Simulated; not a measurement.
## SiS2 (1T monolayer): band edges against the vacuum level

Wanted: ionisation potential and electron affinity of SiS2 (1T monolayer) from density functionals and G0W0.

Calculated with an electronic-structure code; density functionals and G0W0, plane waves, PAW, Coulomb interaction cut off across the vacuum.

### Step 1. Starting point

The cell holds 3 atoms: 1 Si and 2 S. Cell: a = 3.301 Å, b = 3.301 Å, c = 28.500 Å, α = 90.0°, β = 90.0°, γ = 120.0°. Vacuum lies along c.

The structure was relaxed with PBE. The runs that relaxed it are not among those shown. The Coulomb interaction is cut off across the vacuum.

### Step 2. PBE, 6×6×1 mesh

Levels along a band path, at the cheap level, show where the edges lie and whether the meshes to come will hold them.

This step: DFT, PBE, plane waves, PAW; PAW set soft_1.

File input.yaml:

```yaml
crystal:
  lattice:
    - [3.3007335423, 0.0, 0.0]
    - [-1.6503667711, 2.8585190987, 0.0]
    - [0.0, 0.0, 28.5]
  atoms:
    - { symbol: Si, position: [0.0, 0.0, 0.5] }
    - { symbol: S, position: [0.3333333333, 0.6666666667, 0.5464422457] }
    - { symbol: S, position: [0.6666666667, 0.3333333333, 0.4535577543] }
  periodic: [true, true, false]
kpoints:
  mp_grid: { grid: [6, 6, 1] }
  band_path:
    path:
      - [0, 0, 0]
      - [0.5, 0, 0]
      - [0.3333333333333, 0.3333333333333, 0]
      - [0, 0, 0]
    npoints: 10
hamiltonian:
  xc: pbe
  pseudopotentials: { kind: paw, paw: { folder: soft_1 } }
scf:
  occupations: { method: fermi_dirac, width: 0.02 }
  n_extra_bands: 5
output:
  eigenvalues: true
  write_density: true
  write_potential: true
  elf: true
  volumetric_format: npy
```

The run is started by

```bash
> dft run input.yaml --threads 4 --pin off --max-ram 17510MiB --backend cpu --events-out ev --progress --plain --runs-dir out
```

Numbers of over 12 decimals in the logs are rounded to 6 here.

Log:

```text
scf.n_extra_bands = 5 over 8 filled bands (N_el = 16.0): the run solves 13 bands
Engine: dft, aarch64-unknown-linux-gnu
Pseudopotentials: kind: paw
Pseudopotential: Si, paw, valence charge 4, recommended cutoff 420 eV (normal), soft_1/Si.paw
Pseudopotential: S, paw, valence charge 6, recommended cutoff 420 eV (normal), soft_1/S.paw
Functional definition: PBE
  parameter kappa = 0.804
  parameter beta = 0.066725
  exchange = pbe_x(kappa = kappa, mu = beta*pi^2/3)
  correlation = pbe_c(beta = beta)
Crystal: 3 atoms, lattice volume = 268.903 Å³
Basis set: ecut = 420 eV, 5363 PW (Γ)
Bands: 13, of which v1, the nominal top of the filled ones, is band 8 counted from 1 (7 counted from 0)
Symmetry: 12 space group operations
Space group: P-3m1 (ITA 164), of the structure as read, at distance tolerance 6.5e-5 Å
k-points: 7 of 36
Non-local potential: Si, projectors of the file, l = 0: 2, l = 1: 2, l = 2: 1
Non-local potential: S, projectors of the file, l = 0: 2, l = 1: 2, l = 2: 1
PAW form: soft (Blöchl's): semilocal exchange-correlation on the pseudo side does not see the compensation charge
PAW one-centre angular grid: Si, 110 points (default); XC on 64 Gauss nodes
PAW one-centre angular grid: S, 110 points (default); XC on 64 Gauss nodes
Initial density: superposition of atomic densities (neutral atoms: chi_scale 0, normalization atom)
Initial wavefunctions: pseudopotential atomic-orbital guess
Functional: x = pbe(κ = 0.804, μ = 0.219515), c = pbe(β = 0.066725)
SCF iter   1: F=—  HF=-2441.861257 eV  |F-HF|=—  |Δ(HF+E_count)|=         —  Δρ=1.96e-2  dr2=1.02e0  ethr=3.10e-3  ⟨swp⟩=17.6  Hψ=1291  notcnv=0
preconditioner: auto → none  [insulator: Δε(μ)=1.757 eV  Ē_g=11.423 eV  σ=0.020 eV  W_gap=1.00  n_scr=14 (ndim 8)  ℏωp=9.1 eV  f_vac=0.754  D(μ)=0.00/eV (n_scr^D=0)  ε∞_Penn≈1.6]
SCF iter   2: F=—  HF=-2441.591502 eV  |F-HF|=—  |Δ(HF+E_count)|=   2.70e-1  Δρ=8.12e-3  dr2=9.59e-2  ethr=3.10e-3  ⟨swp⟩=3.4  Hψ=250  notcnv=0  defer=7
SCF iter   3: F=—  HF=-2441.585306 eV  |F-HF|=—  |Δ(HF+E_count)|=   6.20e-3  Δρ=2.86e-3  dr2=1.48e-2  ethr=6.00e-4  ⟨swp⟩=2.7  Hψ=148  notcnv=0  defer=7
SCF iter   4: F=—  HF=-2441.586643 eV  |F-HF|=—  |Δ(HF+E_count)|=   1.34e-3  Δρ=7.87e-4  dr2=7.32e-3  ethr=9.24e-5  ⟨swp⟩=4.1  Hψ=235  notcnv=0  defer=7
SCF iter   5: F=—  HF=-2441.584892 eV  |F-HF|=—  |Δ(HF+E_count)|=   1.75e-3  Δρ=2.40e-4  dr2=1.58e-4  ethr=4.57e-5  ⟨swp⟩=3.6  Hψ=181  notcnv=0  defer=8
SCF iter   6: F=—  HF=-2441.584939 eV  |F-HF|=—  |Δ(HF+E_count)|=   4.70e-5  Δρ=1.88e-4  dr2=2.15e-4  ethr=9.89e-7  ⟨swp⟩=4.0  Hψ=221  notcnv=0  defer=7
SCF iter   7: F=—  HF=-2441.584884 eV  |F-HF|=—  |Δ(HF+E_count)|=   5.42e-5  Δρ=2.52e-5  dr2=3.40e-6  ethr=9.89e-7  ⟨swp⟩=2.4  Hψ=131  notcnv=0  defer=7
SCF iter   8: F=—  HF=-2441.584895 eV  |F-HF|=—  |Δ(HF+E_count)|=   1.07e-5  Δρ=2.97e-6  dr2=2.00e-8  ethr=6.25e-10  ⟨swp⟩=13.6  Hψ=749  notcnv=0
SCF iter   9: F=-2441.584895 eV  HF=-2441.584895 eV  |F-HF|=1.26e-9  |Δ(HF+E_count)|=   3.42e-9  Δρ=1.17e-6  dr2=2.69e-9  ethr=1.25e-10  ⟨swp⟩=1.1  Hψ=297  notcnv=0
SCF 1 converged in 9 iterations: F = -2441.584895 eV  dr2 = 2.69e-9
[...]
NSCF: frozen V_eff on 31 k-points
WARN: The output density's exchange-correlation potential varies sharply where the density is thin. Do not read a vacuum level from v_tot or v_xc, or from such a field of the output density. On a cell that repeats whose density bears no net charge and no dipole along the vacuum's axis use v_es (v_loc + v_h of the components); under efield.dipole_correction with no amplitude use v_es + v_field, which holds any externa [...]
SCF converged after 9 iterations
Free energy (F): -2441.584895 eV
Harris-Foulkes:  -2441.584895 eV  (|F-HF|=1.26e-9)
Internal energy: -2441.584895 eV  (E = F + TS)
E sigma→0 (E₀):  -2441.584895 eV
Fermi energy:    -5.770805 eV
--- Per-component energies (eV) ---
  E_band       = -191.031802
  E_kinetic    = 256.317364
  E_local      = -14108.841437  (includes V_loc(G=0)·N_el)
  E_nonlocal   = 89.386040
  E_hartree    = 6903.871991
  E_xc         = -235.296499
  E_vxc        = -214.717198  (∫ρ·V_xc dr)
  E_paw        = -1728.480606  (= ΣΔE_a)
  E_vpaw       = -20.920392  (= ΣTr[D̂ρ^β])
  E_aug_tail   = 0.000032  (compensation charges beyond the density's cutoff)
  E_ewald      = 6381.458220
  E_smearing   = -0.000000  (= −TS)
  E_closure    = 0.000000  (closes the sum)
  Σ components = -2441.584895   (vs F -2441.584895, Δ=0.00e0)
--- Band table (eV; the first three rows and the last of 7) ---
  k-point 0: bands = [... 4 lower, -6.9061, -6.9061, -6.8500, -6.8500, -2.6393, -1.9370 (-1.9369°), -1.2748, -1.2748, ... 1 higher]
  k-point 1: bands = [... 4 lower, -8.0674, -7.9896, -7.4172, -6.4806, -2.8123, -1.0312 (-1.0312°), -0.5323 (-0.5323°), -0.2578, ... 1 higher]
  k-point 2: bands = [... 4 lower, -9.3245, -9.0593, -7.2938, -6.8425, -4.3634, -1.1404, -0.7458, 0.4031, ... 1 higher]
  k-point 6: bands = [... 4 lower, -11.2480, -10.7697, -7.4927, -7.4927, -3.3116, 0.0811, 0.0811, 1.3747, ... 1 higher]
  ° read free of the cell's end (the report's vacuum.weakly_bound_levels)
```

It took 1.6 s on 4 threads of Arm Neoverse V1, shared host; peak memory 0.43 GiB.

The column dr2 measures how far the density is from self-consistency, as an energy; F and HF (Harris–Foulkes) agree once it is small.

Numbers from this step:

| Item | Value |
| --- | --- |
| filled bands | 8 |
| gap | 1.394 eV |
| valence top at | k = (0.150, 0.000, 0.000) |
| conduction bottom at | M |
| least direct gap | 1.984 eV |
| cell height | 28.5 Å |
| thickness between outer atoms | 2.647 Å |
| ionisation potential (top face) | 6.469 eV |
| electron affinity (top face) | 5.075 eV |

The gap is indirect, with the least direct gap 0.59 eV higher.

The planar mean of the electrostatic potential energy by height above the sheet's middle:

```csv
height above the sheet's middle (Å),planar mean of the electrostatic potential energy (eV)
-5.0,-5.3e-4
-4.5,-0.00245
-4.0,-0.0113
-3.5,-0.0541
-3.0,-0.255
-2.5,-1.23
-2.0,-6.02
-1.5,-13.0
-1.0,-14.0
-0.5,-13.6
0.0,-14.1
0.5,-13.6
1.0,-14.0
1.5,-13.0
2.0,-6.02
2.5,-1.23
3.0,-0.255
3.5,-0.0541
4.0,-0.0113
4.5,-0.00245
5.0,-5.3e-4
```

### Step 3. HSE06, 6×6×1 mesh

HSE06 mixes in a quarter of exact exchange at short range. Exchange couples all pairs of k points, which makes a full band path dear, so levels are read on the mesh and at chosen points.

This step: DFT, HSE06, plane waves, PAW; PAW set soft_1.

File input.yaml:

```yaml
crystal:
  lattice:
    - [3.3007335423, 0.0, 0.0]
    - [-1.6503667711, 2.8585190987, 0.0]
    - [0.0, 0.0, 28.5]
  atoms:
    - { symbol: Si, position: [0.0, 0.0, 0.5] }
    - { symbol: S, position: [0.3333333333, 0.6666666667, 0.5464422457] }
    - { symbol: S, position: [0.6666666667, 0.3333333333, 0.4535577543] }
  periodic: [true, true, false]
kpoints:
  mp_grid: { grid: [6, 6, 1] }
  band_path:
    path:
      - [0.0, 0.0, 0.0]
      - [0.5, 0.0, 0.0]
      - [0.3333333333, 0.3333333333, 0.0]
      - [0.15, 0.0, 0.0]
    npoints: 1
hamiltonian:
  xc: hse06
  pseudopotentials: { kind: paw, paw: { folder: soft_1 } }
scf:
  occupations: { method: fixed }
  n_extra_bands: 5
  convergence: { dr2_threshold: 1.0e-10 }
output:
  eigenvalues: true
```

Log:

```text
[...]
davidson cushion auto → on  (no smearing: the cushion is to keep the highest requested band from converging to the state above it; pin scf.eigensolver.cushion to override)
Crystal: 3 atoms, lattice volume = 268.903 Å³
Basis set: ecut = 420 eV, 5363 PW (Γ)
Bands: 13, of which v1, the nominal top of the filled ones, is band 8 counted from 1 (7 counted from 0)
Symmetry: 12 space group operations
[...]
k-points: 7 of 36
[...]
iter 1 solved again at ethr=6.18e-3 eV; its pass at ethr=1.00e-1 eV (dr2=9.88e-1 eV) is discarded
[...]
SCF iter   5: F=-2441.585044 eV  HF=-2441.585061 eV  |F-HF|=1.72e-5  |Δ(HF+E_count)|=   3.08e-3  Δρ=2.00e-4  dr2=8.18e-5  ethr=8.03e-5  ⟨swp⟩=3.1  Hψ=261  notcnv=0
SCF 1 stopped early in 5 iterations: F = -2441.585044 eV  dr2 = 8.18e-5
[...]
NSCF: frozen V_eff on 4 k-points
hybrid SCF converged: 2 outer / 11 inner (+5 warm-up), last move |dexx| = 7.86e-8 eV, tail = 4.68e-10 eV
Stability not checked: this state was not tested for a lower state beside it, because the functional holds exact exchange (a hybrid, or Hartree-Fock), whose exchange loop this test does not read (fock_operator; see scf.lower_state_search)
Free energy (F): -2443.164060 eV
Frozen-core exchange: fock
[...]
Internal energy: -2443.164060 eV  (E = F + TS)
E sigma→0 (E₀):  -2443.164060 eV
Fermi energy:    -7.093437 eV
[...]
--- Band table (eV; the first three rows and the last of 7) ---
  k-point 0: bands = [... 4 lower, -7.5386, -7.5386, -7.5193, -7.5193, -2.1810, -1.4974, -0.7373, -0.7373, ... 1 higher]
  k-point 1: bands = [... 4 lower, -8.8251, -8.7103, -8.1879, -7.0934, -2.3973, -0.6117, 0.0398, 0.0723, ... 1 higher]
  k-point 2: bands = [... 4 lower, -10.2365, -9.9184, -8.0490, -7.4835, -4.0723, -0.7348, -0.2692, 1.0859, ... 1 higher]
  k-point 6: bands = [... 4 lower, -12.3192, -11.8062, -8.2402, -8.2402, -2.9296, 0.6091, 0.6091, 2.0723, ... 1 higher]
  the weakly bound empty levels are not read free of the cell's end (exact_exchange)
```

Elapsed: 37 s, on 4 threads; peak memory 2.7 GiB; 2.3 min of CPU time.

This step gave:

- gap: 2.253 eV
- valence top at: k = (0.150, 0.000, 0.000)
- conduction bottom at: M
- least direct gap: 2.892 eV
- cell height: 28.5 Å
- thickness between outer atoms: 2.647 Å
- ionisation potential (top face): 7.082 eV
- electron affinity (top face): 4.830 eV
- exact-exchange fraction: 0.25

The gap stands +0.86 eV against PBE.

### Step 4. PBE0, 6×6×1 mesh

PBE0 differs from HSE06 by long-range exchange, so the pair shows what that tail is worth.

This step: DFT, PBE0, plane waves, PAW; PAW set soft_1.

input.yaml: that of step 3 with these lines changed.

```diff
@@ -20,3 +20,3 @@
 hamiltonian:
-  xc: hse06
+  xc: pbe0
   pseudopotentials: { kind: paw, paw: { folder: soft_1 } }
@@ -25,3 +25,2 @@
   n_extra_bands: 5
-  convergence: { dr2_threshold: 1.0e-10 }
 output:
```

Log:

```text
[...]
Crystal: 3 atoms, lattice volume = 268.903 Å³
Basis set: ecut = 420 eV, 5363 PW (Γ)
Bands: 13, of which v1, the nominal top of the filled ones, is band 8 counted from 1 (7 counted from 0)
Symmetry: 12 space group operations
[...]
k-points: 7 of 36
[...]
SCF iter   5: F=-2441.585476 eV  HF=-2441.585494 eV  |F-HF|=1.74e-5  |Δ(HF+E_count)|=   3.09e-3  Δρ=2.00e-4  dr2=8.19e-5  ethr=8.05e-5  ⟨swp⟩=3.1  Hψ=261  notcnv=0
[...]
k-point 0: bands = [... 4 lower, -7.9019, -7.9019, -7.8913, -7.8913, -1.8408, -1.1490, -0.3671, -0.3671, ... 1 higher]
  k-point 1: bands = [... 4 lower, -9.2059, -9.0942, -8.5805, -7.4553, -2.0379, -0.2856, 0.2849, 0.4518, ... 1 higher]
  k-point 2: bands = [... 4 lower, -10.6438, -10.3049, -8.4358, -7.8538, -3.7220, -0.3791, 0.0960, 1.4730, ... 1 higher]
  k-point 6: bands = [... 4 lower, -12.7426, -12.2196, -8.6259, -8.6259, -2.5618, 0.9832, 0.9832, 2.4612, ... 1 higher]
  the weakly bound empty levels are not read free of the cell's end (exact_exchange)
[key lines of the parts left out:]
Free energy (F): -2443.726421 eV
Fermi energy:    -7.455266 eV
```

It took 33 s on 4 threads; peak memory 2.7 GiB; 2.1 min of CPU time.

This step gave:

```yaml
gap: 2.959 eV
valence_top_at: k = (0.150, 0.000, 0.000)
conduction_bottom_at: M
least_direct_gap: 3.610 eV
ionisation_potential_top_face: 7.443 eV
electron_affinity_top_face: 4.484 eV
```

The gap stands +1.56 eV against PBE.

### Step 5. G0W0@PBE, 93 bands, 6×6×1 mesh

Now the one-shot GW correction: screening in the RPA, then the self-energy of the levels asked for. This step takes PAW set soft_1 files.

This step: G0W0 on PBE, plane waves, PAW; PAW set soft_1.

File input.yaml:

```yaml
crystal:
  lattice:
    - [3.3007335423, 0.0, 0.0]
    - [-1.6503667711, 2.8585190987, 0.0]
    - [0.0, 0.0, 28.5]
  atoms:
    - { symbol: Si, position: [0.0, 0.0, 0.5] }
    - { symbol: S, position: [0.3333333333, 0.6666666667, 0.5464422457] }
    - { symbol: S, position: [0.6666666667, 0.3333333333, 0.4535577543] }
  periodic: [true, true, false]
kpoints:
  mp_grid: { grid: [6, 6, 1] }
hamiltonian:
  xc: pbe
  pseudopotentials: { kind: paw, paw: { folder: soft_1 } }
scf:
  occupations: { method: fixed }
gw:
  n_empty_bands: 85
  ecut_chi: 27.0
  qp_bands: [v2, c2]
  qp_kpoints: band_edges
  screening: { model: contour_deformation }
```

Log:

```text
[...]
Crystal: 3 atoms, lattice volume = 268.903 Å³
Basis set: ecut = 420 eV, 5363 PW (Γ)
Bands: 12, of which v1, the nominal top of the filled ones, is band 8 counted from 1 (7 counted from 0)
Symmetry: 12 space group operations
[...]
k-points: 7 of 36
[...]
1    10     -1.0315    -7.1658    -3.3221   -11.6392  0.8056     0.1415     0.1197  root
[...]
6     7     -7.4930   -17.8392     2.6687   -14.8076  0.7565    -7.8591    -7.8558  root
     6     8     -7.4930   -17.8392     2.6687   -14.8076  0.7565    -7.8591    -7.8558  root
     6     9     -3.3119    -9.3771    -3.1780   -13.8589  0.7813    -1.9712    -2.0081  root
     6    10      0.0808    -7.0796    -3.7872   -12.1758  0.7893     1.4417     1.3898  root
[key lines of the parts left out:]
SCF converged after 8 iterations
Free energy (F): -2441.584895 eV
Fermi energy:    -6.480871 eV
```

Wall time 9.1 s (4 threads); peak memory 0.54 GiB.

Numbers from this step:

```
bands summed                                 : 93
plane waves in the screening matrix          : 103
G0W0 gap on the mesh                         : 2.697 eV
k of the valence top                         : 0, 0.1667, 0
k of the conduction bottom                   : 0, -0.5, 0
starting gap on the mesh                     : 1.406 eV
least direct G0W0 gap on the computed points : 3.358 eV
```

The gap on the mesh goes from 1.41 eV to 2.70 eV, a correction of +1.29 eV. Between the two edge states, bare exchange in place of the xc potential would open the gap by 6.35 eV, and correlation takes back 5.06 eV.

[end of part 1 of 2]

[Paths, hosts, dates, memory and timing lines, banners, echoed tables and standing remarks are left out of the program output.]

[Logs are printed without paths, hosts, clocks, repeated set-up lines and the standing remarks that a program may print on its own settings, such as how far it seeks lower states.]

[Runs of the session that timed out or met a known fault of the program may be left out.]

[Cells called generated may have been cut or substituted from an entry of the Crystallography Open Database or the Materials Project.]

[Hosts, paths, dates, database ids (printed as entryN), source tags and the programs' standing remarks are cut or masked in the printed files.]
